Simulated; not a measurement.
**Predicting a coupling of 1 ML Co on Nb(110), 3 substrate layers from a short series in in-plane strain**

How does one exchange coupling of 1 ML Co on Nb(110), 3 substrate layers follow strain? One row of the series is withheld as a test of the fit.

Calculated with an electronic-structure code; PBE; plane-wave spin-polarised DFT, collinear, PAW, exchange couplings from one run's states; PAW set soft_1.

In doubt: couplings from runs with rigid moments are approximate, which bears on exchange couplings and what follows from them.

**1. Starting point**

The cell holds 4 atoms: 3 Nb and 1 Co. Its edges and angles: a = 2.882 Å, b = 2.882 Å, c = 20.821 Å, α = 90.0°, β = 90.0°, γ = 109.5°. pseudomorphic film on a typed substrate lattice, hard-sphere layer spacings, unrelaxed, 14 A of vacuum. Vacuum lies along c.

**2. The reference run**

Input file input.yaml:

```yaml
crystal:
  lattice:
    - [1.66395, -2.353181, 0.0]
    - [1.66395, 2.353181, 0.0]
    - [0.0, 0.0, 20.821279]
  atoms:
    - { symbol: Nb, position: [0.0, 0.0, 0.336195] }
    - { symbol: Nb, position: [0.5, 0.5, 0.449213] }
    - { symbol: Nb, position: [0.0, 0.0, 0.562231] }
    - { symbol: Co, position: [0.5, 0.5, 0.663805], spin: 1.7 }
magnetization:
  spin_polarized: true
kpoints:
  mp_grid: { grid: [16, 16, 1] }
  band_path:
    path:
      - [0.0, 0.0, 0.0]
      - [0.5, -0.5, 0.0]
      - [0.6250000364, -0.3749999636, 0.0]
      - [0.3749999636, 0.3749999636, 0.0]
      - [0.0, 0.0, 0.0]
      - [0.5, 0.0, 0.0]
    npoints: 11
hamiltonian:
  xc: pbe
  pseudopotentials: { kind: paw, paw: { folder: soft_1 } }
scf:
  occupations: { method: fermi_dirac, width: 0.15 }
  lower_state_search: "off"
output:
  write_bands: true
  eigenstates:
    nscf_kmesh: { grid: [24, 24, 1] }
    top_band: c56
    exchange_couplings: { magnetic: [{ species: Co }], moments: rigid }
checkpoint:
  read: ground.run
```

Started as:

```
$ dft run input.yaml --threads 4 --pin off --max-ram 8192MiB --backend cpu --events-out ev --progress --plain --runs-dir out
```

Numbers of over 12 decimals in the logs are rounded to 6 here.

What it wrote:

```text
[...]
k-point 0 ↑: bands = [... 24 lower, 3.1866, 3.3090, 3.8763, 4.3830, 4.6633, 4.9625, 5.4102, 5.7095, ... 4 higher]
  k-point 1 ↑: bands = [... 24 lower, 3.1572, 3.3443, 3.9007, 4.3514, 4.6758, 4.9450, 5.2967, 5.7718, ... 4 higher]
  k-point 2 ↑: bands = [... 24 lower, 3.1390, 3.4201, 3.9623, 4.2318, 4.6007, 4.8704, 5.2564, 5.5559, ... 4 higher]
  k-point 72 ↓: bands = [... 24 lower, 4.2007, 5.0180, 5.3902, 5.4640, 5.8876, 6.5995, 7.1193, 7.1228, ... 4 higher]
[key lines of the parts left out:]
SCF converged after 3 iterations
Magnetization: 1.4870 μB (28.7435 up, 27.2565 down)
Free energy (F): -18780.836219 eV
Fermi energy:    4.787142 eV
```

The job ended after 95 s (4 threads of AMD EPYC 9R14 (Zen 4), shared host; peak memory 2.2 GiB).

The state is ferromagnetic, the couplings are taken by the formula for rigid moments, and E = −Σ J_ij e_i·e_j over ordered pairs of unit vectors. The series follows the Co–Co pairs at 2.88 Å that are the strongest in this run. The other runs scale the plane of the sheet and the atoms with it by 1 + ε, without relaxing, and converge the same order anew.

**3. The series**

| strain ε (%) | J (meV) | mean-field temperature (K) | largest moment (μB) | cheapest rotation on the mesh | gap |
| --- | --- | --- | --- | --- | --- |
| -4 | 15.07 | 578 | 1.61 | not negative | none |
| -2 | 13.72 | 534 | 1.65 | not negative | none |
| -1 | 13.06 | 511 | 1.67 | not negative | none |
| 0 | 12.41 | 488 | 1.69 | not negative | none |
| +1 | ? | ? | ? | ? | ? |
| +2 | 11.13 | 442 | 1.73 | not negative | none |
| +4 | 9.959 | 399 | 1.77 | not negative | none |

The cheapest rotation is the lowest energy of a small turn of the moments; a negative one marks a state that is not the lowest by its couplings. Wanted: J at strain ε = +1 %.

**4. The fit**

J is a net of several terms, and no law is assured; as a first guess try a power of the distance, |J| ∝ d^(−n), a straight line of ln|J| against ln(1 + ε): ln|J| = a + b ln(1 + ε), with n = −b.

| x = ln(1 + ε) | y = ln\|J\| | x − x̄ | y − ȳ | fit |
| --- | --- | --- | --- | --- |
| -0.04082 | 2.713 | -0.0388 | 0.191 | 2.723 |
| -0.02020 | 2.619 | -0.0182 | 0.0976 | 2.616 |
| -0.01005 | 2.570 | -0.00804 | 0.0483 | 2.563 |
| 0 | 2.519 | 0.00201 | -0.00279 | 2.511 |
| 0.01980 | 2.410 | 0.0218 | -0.112 | 2.408 |
| 0.03922 | 2.298 | 0.0412 | -0.223 | 2.307 |

With x̄ = -0.002009 and ȳ = 2.521, least squares gives b = Σ(x − x̄)(y − ȳ)/Σ(x − x̄)² = -5.199 and a = ȳ − b x̄ = 2.511. At x = 0.009950 the line gives y = 2.459, so J = 11.7 meV.

**5. Summary of results**

| Quantity | Value |
| --- | --- |
| J predicted by the fit | 11.7 meV |
| J of the withheld run | 11.8 meV |
| mean-field temperature of the withheld run | 465 K |
| largest moment of the withheld run | 1.71 μB |
| its cheapest rotation and gap | not negative, none |

**Reading.** The fit predicts 11.7 meV, and the withheld run gave 11.8 meV: a miss of under 1 %. The line holds the rows used within 2 % of J. The mean exponent is n = 5.2; between neighbouring rows it runs from 4.6 to 5.7. In 7 of the 7 runs the program gave no Tyablikov temperature (low dimensional).

**Limits.** Computed site moments are counted inside spheres whose size follows the cell. Couplings at rigid moments can miss size and sign. Atoms were strained with the cell and not relaxed. Temperatures are mean-field values for classical spins, which lie above the model's own transition. Against total energies, these couplings put the other orders at 68 meV («antiferro q=(0,1/2,0) +−», self-consistent 65) and 108 meV («antiferro q=(1/2,1/2,0) +−», self-consistent 91) a magnetic atom above «ferro +» (free energies at a smearing of 0.15 eV; pairs out to 9.4 Å, the last 1 Å of which moves the sums by up to 0.93 meV; q in fractions of the reciprocal vectors of the smallest cell). The program's own search for lower states was off in the run that this rests on.

[Logs and program files are shortened in this print: banners, set-up blocks, solver, clock and traceback lines can be left out without a mark of their own.]

[Logs are printed without paths, hosts, clocks, repeated set-up lines and the standing remarks that a program may print on its own settings, such as how far it seeks lower states.]

[Hosts, paths, dates, database ids (printed as entryN), source tags and the programs' standing remarks are cut or masked in the printed files.]

[Where a cell is said to come from a database of computed structures, the database is the Materials Project.]
